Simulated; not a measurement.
# Quasiparticle gap of GeS (puckered layers in the stacking of the orthorhombic crystal), part 2 of 3

Wanted: the gap of GeS (puckered layers in the stacking of the orthorhombic crystal) with a many-body correction, and the time that it takes.

PBE, then G0W0 on it, plane waves, PAW. Known limits of the many-body steps: finite bands, screening cutoff and k mesh; no spin-orbit coupling in G0W0.

So far. Step 2 (Relaxation): The program's warnings for this run: band table not solved further; dispersion switch in reach; relaxed geometry near dispersion switch.

## 3. The PBE band structure

Levels along a band path and on the mesh show where this functional puts the band edges.

This step: DFT, PBE, plane waves, PAW.

The cell differs from the one that the last finished run ended in (c 43.000 → 39.000 Å).

The input, input.yaml:

```yaml
crystal:
  lattice:
    - [4.3247791587, 0.0, 0.0]
    - [0.0, 3.6815728735, 0.0]
    - [0.0, 0.0, 39.0]
  atoms:
    - { symbol: Ge, position: [0.1213721527, 0.25, 0.3984705491] }
    - { symbol: Ge, position: [0.6252758821, 0.75, 0.465438222] }
    - { symbol: S, position: [0.4983958021, 0.75, 0.4043389755] }
    - { symbol: S, position: [1.0012918111, 0.25, 0.459036126] }
    - { symbol: Ge, position: [0.8786278473, 0.75, 0.6015294509] }
    - { symbol: Ge, position: [0.3747241179, 0.25, 0.534561778] }
    - { symbol: S, position: [0.5016041979, 0.25, 0.5956610245] }
    - { symbol: S, position: [-0.0012918111, 0.75, 0.540963874] }
  periodic: [true, true, false]
kpoints:
  mp_grid: { grid: [4, 6, 1] }
  band_path:
    path: [[0, 0, 0], [0.5, 0, 0], [0.5, 0.5, 0], [0, 0.5, 0], [0, 0, 0]]
    npoints: 10
hamiltonian:
  xc: pbe
scf:
  occupations: { method: fermi_dirac, width: 0.02 }
  n_extra_bands: 6
output:
  eigenvalues: true
  forces: true
  stress: true
  write_density: true
  write_potential: true
  elf: true
  volumetric_format: npy
```

The run is started by

```bash
dft run input.yaml --threads 3 --pin off --max-ram 92160MiB --backend cuda --events-out ev --progress --plain --runs-dir out --devices 1 --max-vram 13GiB
```

Numbers of over 12 decimals in the logs are rounded to 6 here.

The log of the run:

```text
[...]
GPUs: using 1 of 1 available (devices: 1).
[...]
GPU FFT provider: cuFFT
GPU libraries: cuBLAS 13.8.2, cuFFT 12.4.0, cuSOLVER 12.3.4
Crystal: 8 atoms, lattice volume = 620.958 Å³
Basis set: ecut = 420 eV, 12173 PW (Γ), exchange–correlation on 60×50×540 points (8 copies of the dense FFT grid, shifted against one another)
Bands: 46, of which v1, the nominal top of the filled ones, is band 40 counted from 1 (39 counted from 0)
Symmetry: 4 space group operations
[...]
k-points: 12 of 24
[...]
GPU buffer pool allocated for 202500 grid points (all kernels)
[...]
SCF iter   1: F=—  HF=-20790.201153 eV  |F-HF|=—  |Δ(HF+E_count)|=         —  Δρ=1.17e-3  dr2=2.99e-2  ethr=1.77e-3  ⟨swp⟩=10.5  Hψ=2641  notcnv=0
[...]
SCF iter   8: F=-20790.193734 eV  HF=-20790.193734 eV  |F-HF|=2.49e-8  |Δ(HF+E_count)|=   2.48e-7  Δρ=2.00e-6  dr2=3.07e-8  ethr=1.25e-10  ⟨swp⟩=20.9  Hψ=5585  notcnv=0
SCF 1 converged in 8 iterations: F = -20790.193734 eV  dr2 = 3.07e-8
  Residual-converged pass: ⟨swp⟩=1.0  Hψ=600  notcnv=0  max |occ|·‖R‖ = 7.0e-9 eV (tolerance 1.0e-8 eV)  dr2=3.07e-8  dr2_onsite=1.83e-8  max |Δocc| = 3.1e-26
[...]
NSCF: frozen V_eff on 41 k-points
SCF converged after 8 iterations
Free energy (F): -20790.193734 eV
[...]
Internal energy: -20790.193734 eV  (E = F + TS)
E sigma→0 (E₀):  -20790.193734 eV
Fermi energy:    -4.187806 eV
[...]
--- Forces (eV/Å), atoms counted from 1 ---
  atom   1  Ge     0.00714362     0.00000000    -0.03730315
  atom   2  Ge    -0.01748112     0.00000000     0.00093224
  atom   3  S      0.00804915     0.00000000    -0.02790380
  atom   4  S     -0.01291081     0.00000000     0.01831119
  atom   5  Ge    -0.00714362     0.00000000     0.03730315
  atom   6  Ge     0.01748112     0.00000000    -0.00093224
  atom   7  S     -0.00804915     0.00000000     0.02790380
  atom   8  S      0.01291081     0.00000000    -0.01831119
  max |Σ_I F_I| component: 6.94e-18 eV/Å
--- 2D stress c σ (N/m, compression-positive) ---
        0.837852       0.000000       0.000000
        0.000000       0.850635       0.000000
        0.000000       0.000000       0.000000
  P = ½ c Tr σ = 0.8442 N/m
--- Band table (eV; the first three rows and the last of 12) ---
  k-point 0: bands = [... 36 lower, -6.5088, -6.4181, -5.3112, -4.9465, -3.4238, -2.3459, -2.0965, -2.0328, ... 2 higher]
  k-point 1: bands = [... 36 lower, -6.5090, -6.0290, -5.3286, -5.0989, -3.2182, -2.3664, -1.9046, -1.8978, ... 2 higher]
  k-point 2: bands = [... 36 lower, -6.2779, -5.9126, -5.6206, -5.5663, -3.3867, -3.1258, -2.5887, -2.3633, ... 2 higher]
  k-point 11: bands = [... 36 lower, -6.5333, -6.5333, -6.1445, -6.1445, -1.5902, -1.5902, -1.5481, -1.5481, ... 2 higher]
```

It took 8.1 s on 1 × NVIDIA H100 80GB HBM3 (shared by 6 runs) with 3 threads of AMD EPYC 7R13 (Zen 3), shared host; peak memory 1.2 GiB.

Numbers from this step:

```yaml
filled_bands: 40
gap: 1.523 eV
valence_top_at: Γ
conduction_bottom_at: Γ
least_direct_gap: 1.523 eV
cell_height: 39.00 Å
thickness_between_outer_atoms: 7.919 Å
ionisation_potential_top_face: 4.947 eV
electron_affinity_top_face: 3.424 eV
```

Over mesh and path the gap is 1.523 eV, direct, at k = Γ.

The electronic bands at the labelled points (eV, zero at the top of the highest nominally filled band):

```
  point  band 37  band 38  band 39  band 40  band 41  band 42  band 43  band 44
      Γ    -1.56    -1.47    -0.36     0.00     1.52     2.60     2.85     2.91
halfway    -1.14    -0.73    -0.46    -0.34     1.95     2.31     2.53     2.95
      X    -0.68    -0.46    -0.39    -0.10     1.87     2.21     2.30     2.57
halfway    -1.34    -1.21    -0.91    -0.75     2.63     2.90     3.63     3.80
      S    -1.59    -1.59    -1.20    -1.20     3.36     3.36     3.40     3.40
halfway    -1.57    -1.57    -0.99    -0.99     2.34     2.34     3.12     3.12
      Y    -1.20    -1.20    -1.02    -1.02     1.80     1.80     1.91     1.91
halfway    -1.44    -0.92    -0.49    -0.38     1.93     1.96     2.44     3.05
      Γ    -1.56    -1.47    -0.36     0.00     1.52     2.60     2.85     2.91
```

ELF in the ca plane at fractional y = 0.250, with atoms of Ge and S within 0.2 Å of it. It is the smooth field of the valence electrons, not physical close to the nuclei.

Ten even steps from '0' (0.00) to '9' (0.91), each cell a mean:
```
00000000000000136899765447862588400000000000
00000000000000002467765325788885100000000233
00000000000000000011211002577642001111013677
00000000000000000000000000133210025664236888
00000000000000000000000000000000168654458842
00000000000000000000011100000000376412358830
00000000000000000012222210011100375100248987
00000000000000001355433222356641155201235899
00000000000000024786410234799995124333222467
00000000000000147997300137987998301222210011
00000000000000148998521347950499400111100000
```
Columns run along c (16.0 Å, from fractional 0.20 to 0.61 of the cell), rows up along a (4.3 Å). Atoms in or near the plane, at fractional coordinates: Ge at (0.40, 0.12), S at (0.46, 0.00), Ge at (0.53, 0.37), S at (0.60, 0.50).

Valence density in the ca plane at fractional y = 0.250, with atoms of Ge and S within 0.2 Å of it. It is the smooth field of the valence electrons, not physical close to the nuclei.

Ten steps, logarithmic in the rise over the least value, from '0' (0 e/Å³) to '9' (36 e/Å³), each cell a mean:
```
00000000000000000000122111222221000000000000
00000000000000000000000001122210000000000000
00000000000000000000000000011110000000000111
00000000000000000000000000000000000000001222
00000000000000000000000000000000001121111222
00000000000000000000000000000000002465212221
00000000000000000000001000000000012798311222
00000000000000000000122100000000002576211122
00000000000000000001377411122210001222100000
00000000000000000001499621222321000011000000
00000000000000000001366312221221000000000000
```
Columns run along c (16.0 Å, from fractional 0.20 to 0.61 of the cell), rows up along a (4.3 Å). Atoms in or near the plane, at fractional coordinates: Ge at (0.40, 0.12), S at (0.46, 0.00), Ge at (0.53, 0.37), S at (0.60, 0.50).

## 4. G0W0 on the 6×6×1 mesh

G0W0 replaces the xc potential by a self-energy built once from the orbitals of the start. Levels are corrected in the window of bands that the input names, at points of the mesh.

This step: G0W0 on PBE, plane waves, PAW.

input.yaml, the sections that differ from step 3:

```yaml
kpoints:
  mp_grid: { grid: [6, 6, 1] }
scf:
  occupations: { method: fixed }
  convergence: { dr2_threshold: 1.0e-10 }
gw:
  n_empty_bands: 1203
  ecut_chi: 90.0
  qp_bands: [v2, c2]
  qp_kpoints: band_edges
  screening: { model: contour_deformation }
# crystal, hamiltonian: as in step 3
# output: removed
```

The log of the run:

```text
GPUs: using 1 of 1 available (devices: 1).
[...]
GPU FFT provider: cuFFT
GPU libraries: cuBLAS 13.8.2, cuFFT 12.4.0, cuSOLVER 12.3.4
Crystal: 8 atoms, lattice volume = 620.958 Å³
Basis set: ecut = 420 eV, 12173 PW (Γ)
Bands: 48, of which v1, the nominal top of the filled ones, is band 40 counted from 1 (39 counted from 0)
Symmetry: 4 space group operations
[...]
k-points: 16 of 36
[...]
GPU buffer pool allocated for 202500 grid points (all kernels)
[...]
SCF iter   1: F=—  HF=-20790.193683 eV  |F-HF|=—  |Δ(HF+E_count)|=         —  Δρ=1.17e-3  dr2=2.87e-2  ethr=1.77e-3  ⟨swp⟩=6.6  Hψ=2930  notcnv=0  defer=90
[...]
SCF iter  10: F=-20790.187362 eV  HF=-20790.187362 eV  |F-HF|=1.60e-10  |Δ(HF+E_count)|=  3.42e-10  Δρ=9.37e-8  dr2=6.09e-11  ethr=1.00e-12  ⟨swp⟩=17.5  Hψ=3570  notcnv=0
SCF 1 converged in 10 iterations: F = -20790.187362 eV  dr2 = 6.09e-11
[...]
the band table was solved once the SCF had ended and its energy, with any forces and stress, was formed, with the checks that follow a solve (3585 applications of the Hamiltonian). They found nothing against the state; the energy, forces and stress were not computed again (output.eigenvalues in the input reference)
[...]
G₀W₀ screening: q 1/16
[... further progress lines ...]
SCF converged after 10 iterations
Free energy (F): -20790.187362 eV
[...]
Internal energy: -20790.187362 eV  (E = F + TS)
E sigma→0 (E₀):  -20790.187362 eV
Fermi energy:    -4.946380 eV
[...]
--- Band table (eV; the first three rows and the last of 16) ---
  k-point 0: bands = [... 36 lower, -6.5087, -6.4178, -5.3111, -4.9464, -3.4241, -2.3459, -2.0968, -2.0330, ... 4 higher]
  k-point 1: bands = [... 36 lower, -6.5091, -6.0290, -5.3285, -5.0989, -3.2185, -2.3668, -1.9051, -1.8978, ... 4 higher]
  k-point 2: bands = [... 36 lower, -6.2783, -5.9127, -5.6206, -5.5669, -3.3870, -3.1262, -2.5890, -2.3641, ... 4 higher]
  k-point 15: bands = [... 36 lower, -6.5335, -6.5335, -6.1446, -6.1446, -1.5906, -1.5906, -1.5483, -1.5483, ... 4 higher]
  ° read free of the cell's end (the report's vacuum.weakly_bound_levels)
--- G₀W₀: contour deformation, 6 samples at zero and on the imaginary axis and 1 off it, 36 q-points, 1203 empty bands' worth ---
  eigenvalues of the whole cell's RPA ε∞ on this k-mesh (on a slab, of 1 + 4πα/V) = 1.2430, 3.7484, 3.7987; static W/v taken at q = 0 is 0.446968
  bands read: the sum over 1243 bands ends inside a degenerate multiplet in 4 slots, whose members it reads at an even weight; the widest, k=3: bands 1243 to 1244 (counted from 1) at 1/2 each
  gw.qp_kpoints: band_edges: 12 of 16 stored k-points solved, in 1 pass; an edge of the gap read off the rows below is read off those points alone
    valence top: of the k-points left out ik 10 came nearest to being solved in a further pass, in band 40 (counted from 1, as in the quasiparticle table): it holds the edge there only if its correction is more favourable than any solved in that band by at least 0.609 eV; those differ by 0.205 eV
    conduction bottom: of the k-points left out ik 10 came nearest to being solved in a further pass, in band 41 (counted from 1, as in the quasiparticle table): it holds the edge there only if its correction is more favourable than any solved in that band by at least 0.578 eV; those differ by 0.140 eV
    ik  band        ε_KS         Σx   Σc(E_QP)       V_xc       Z   E_QP_lin       E_QP  E_QP is
     0    39     -5.3111   -16.9874     1.5466   -14.9353  0.7290    -5.8227    -5.8165  root
     0    40     -4.9464   -17.2062     1.3393   -15.4120  0.7330    -5.4057    -5.4012  root
     0    41     -3.4241    -7.2330    -3.2420   -10.7438  0.7660    -3.1539    -3.1553  root
     0    42     -2.3459    -7.3550    -3.6069   -11.2848  0.7576    -2.0204    -2.0230  root
     1    39     -5.3285   -17.0670     1.5429   -15.0162  0.7289    -5.8426    -5.8364  root
     1    40     -5.0989   -16.9446     1.3188   -15.1523  0.7337    -5.5773    -5.5724  root
     1    41     -3.2185    -7.2758    -3.3462   -10.9156  0.7641    -2.9231    -2.9249  root
     1    42     -2.3668    -8.4800    -3.6452   -12.5028  0.7524    -1.9859    -1.9892  root
     2    39     -5.6206   -16.5160     1.4760   -14.4972  0.7283    -6.1709    -6.1634  root
     2    40     -5.5669   -16.1699     1.1593   -14.5077  0.7382    -6.0754    -6.0699  root
     2    41     -3.3870    -8.2213    -3.3858   -11.8994  0.7620    -3.0932    -3.0948  root
     2    42     -3.1262    -8.4277    -3.4827   -12.2700  0.7591    -2.7640    -2.7666  root
     3    39     -5.9679   -15.5334     1.2944   -13.6564  0.7280    -6.5601    -6.5505  root
     3    40     -5.9679   -15.5334     1.2944   -13.6564  0.7280    -6.5601    -6.5505  root
     3    41     -3.1436    -8.9097    -3.4222   -12.6568  0.7591    -2.8167    -2.8187  root
     3    42     -3.1436    -8.9097    -3.4222   -12.6568  0.7591    -2.8167    -2.8187  root
     4    39     -5.6200   -16.6931     1.5627   -14.6150  0.7286    -6.1422    -6.1354  root
     4    40     -5.1835   -16.8595     1.3426   -15.0478  0.7322    -5.6576    -5.6526  root
     4    41     -3.2372    -7.4610    -3.3107   -11.0716  0.7637    -2.9355    -2.9373  root
     4    42     -2.2195    -8.6108    -3.6843   -12.6732  0.7533    -1.8379    -1.8414  root
     5    39     -5.5188   -16.6391     1.4726   -14.6434  0.7302    -6.0486    -6.0419  root
     5    40     -5.2010   -16.6933     1.2545   -14.9629  0.7344    -5.6820    -5.6769  root
     5    41     -3.0510    -7.6270    -3.4109   -11.3630  0.7616    -2.7237    -2.7259  root
     5    42     -2.4237    -8.3057    -3.6736   -12.3489  0.7549    -2.0510    -2.0541  root
     6    39     -5.6215   -16.3029     1.3726   -14.3937  0.7317    -6.1651    -6.1580  root
     6    40     -5.5802   -16.4186     1.4589   -14.4170  0.7301    -6.1302    -6.1229  root
     6    41     -3.0312    -8.5655    -3.5051   -12.4340  0.7603    -2.6651    -2.6678  root
     6    42     -2.6919    -7.9598    -3.6079   -11.9139  0.7562    -2.3431    -2.3457  root
     7    39     -5.8558   -16.3110     1.5245   -14.2330  0.7280    -6.4174    -6.4093  root
     7    40     -5.8558   -16.3110     1.5245   -14.2330  0.7280    -6.4174    -6.4093  root
     7    41     -3.0974    -8.4072    -3.4740   -12.2141  0.7598    -2.7623    -2.7645  root
     7    42     -3.0974    -8.4072    -3.4740   -12.2141  0.7598    -2.7623    -2.7645  root
     8    39     -5.1476   -17.1667     1.1801   -15.5630  0.7351    -5.5750    -5.5713  root
     8    40     -4.9793   -16.9321     1.0979   -15.4157  0.7375    -5.4012    -5.3977  root
     8    41     -3.0878    -8.9114    -3.5089   -12.7805  0.7627    -2.7251    -2.7276  root
     8    42     -2.8132    -8.5742    -3.5205   -12.4372  0.7589    -2.4682    -2.4706  root
     9    39     -5.5550   -16.1637     1.3546   -14.2929  0.7324    -6.0775    -6.0712  root
     9    40     -5.3335   -16.3933     1.1519   -14.7577  0.7360    -5.8223    -5.8171  root
     9    41     -2.6808    -8.6487    -3.5086   -12.5368  0.7573    -2.2982    -2.3013  root
     9    42     -2.3779    -8.0755    -3.7226   -12.1752  0.7535    -1.9975    -2.0008  root
    12    39     -5.3314   -16.1000     1.0024   -14.6428  0.7369    -5.7906    -5.7861  root
    12    40     -5.0471   -16.3198     0.6695   -15.2723  0.7431    -5.4277    -5.4250  root
    12    41     -3.0731    -9.5340    -3.2858   -13.1627  0.7596    -2.7281    -2.7303  root
    12    42     -2.7349    -9.2592    -3.4201   -13.0529  0.7545    -2.3585    -2.3613  root
    13    39     -5.4610   -16.5201     1.3544   -14.6665  0.7316    -5.9660    -5.9602  root
    13    40     -5.4052   -16.4124     1.3628   -14.5343  0.7318    -5.9266    -5.9204  root
    13    41     -2.4566    -9.0330    -3.6254   -13.0676  0.7546    -2.0437    -2.0474  root
    13    42     -2.3807    -8.2711    -3.6562   -12.2972  0.7563    -2.0076    -2.0107  root
```

Run time: 3.1 min. Hardware: 1 × NVIDIA H100 80GB HBM3 (shared by 6 runs) with 3 threads; peak memory 8.8 GiB; 5.5 min of CPU time.

This step gave:

| Quantity | Value |
| --- | --- |
| bands summed | 1243 |
| plane waves in the screening matrix | 1227 |
| q-points in the mesh | 36 |
| G0W0 gap over the corrected points | 2.242 eV |
| k of the valence top | 0.3333, 0, 0 |
| k of the conduction bottom | 0, 0, 0 |
| starting gap on the mesh | 1.522 eV |
| Z at the valence top | 0.7375 |
| Z at the conduction bottom | 0.7660 |
| least direct G0W0 gap over the corrected points | 2.246 eV |

Over 12 of 16 irreducible mesh points the G0W0 gap is 2.242 eV, from k = (0.333, 0.000, 0.000) to k = Γ. The PBE gap of this run on the mesh is 1.522 eV. Other states bound it: the two that bound the G0W0 gap lie 1.555 eV apart in PBE, so state for state the correction is 2.242 − 1.555 = +0.687 eV, while gap against gap it is 2.242 − 1.522 = +0.720 eV. The start of this run differs from the step before in mesh (4×6×1 and 6×6×1).

Labels follow the order of the start: v1 is the top filled band, c1 the lowest empty one; levels that stay degenerate share a row, the window can cut a multiplet, doubted levels are not marked in this list, bands outside the window were not corrected, and the list may be a part of the corrected levels. The levels before and after the correction (eV, zero at the valence-band top of each column):

```
           conduction bottom  valence top
Kohn-Sham               1.52         0.00
     G0W0               2.24         0.00
```

```
                    level  occupation  energy (eV)
Kohn-Sham            Γ v2           2       -0.365
Kohn-Sham            Γ v1           2        0.000
Kohn-Sham            Γ c1           0        1.522
Kohn-Sham            Γ c2           0        2.600
Kohn-Sham  (0.333 0 0) v2           2       -0.201
Kohn-Sham  (0.333 0 0) v1           2       -0.033
Kohn-Sham  (0.333 0 0) c1           0        1.859
Kohn-Sham  (0.333 0 0) c2           0        2.133
     G0W0            Γ v2           2       -0.419
     G0W0            Γ v1           2       -0.004
     G0W0            Γ c1           0        2.242
     G0W0            Γ c2           0        3.375
     G0W0  (0.333 0 0) v2           2       -0.174
     G0W0  (0.333 0 0) v1           2        0.000
     G0W0  (0.333 0 0) c1           0        2.670
     G0W0  (0.333 0 0) c2           0        2.927
```

The parts of the quasiparticle energy for the two states that bound the G0W0 gap, in eV on the run's own scale (QP = start + Σx + Σc − Vxc, with Σc at the quasiparticle energy):

```
             edge                      k  band   start       Σx      Σc      Vxc      Z      QP
      valence top  (0.333, 0.000, 0.000)    40  −4.979  −16.932   1.098  −15.416  0.738  −5.398
conduction bottom                      Γ    41  −3.424   −7.233  −3.242  −10.744  0.766  −3.155
```

[end of part 2 of 3]

[Paths, hosts, dates, memory and timing lines, banners, echoed tables and standing remarks are left out of the program output.]

[Logs are printed without paths, hosts, clocks, repeated set-up lines and the standing remarks that a program may print on its own settings, such as how far it seeks lower states.]

[Runs of the session that timed out or met a known fault of the program may be left out.]

[Cells called generated may have been cut or substituted from an entry of the Crystallography Open Database or the Materials Project.]

[Hosts, paths, dates, database ids (printed as entryN), source tags and the programs' standing remarks are cut or masked in the printed files.]
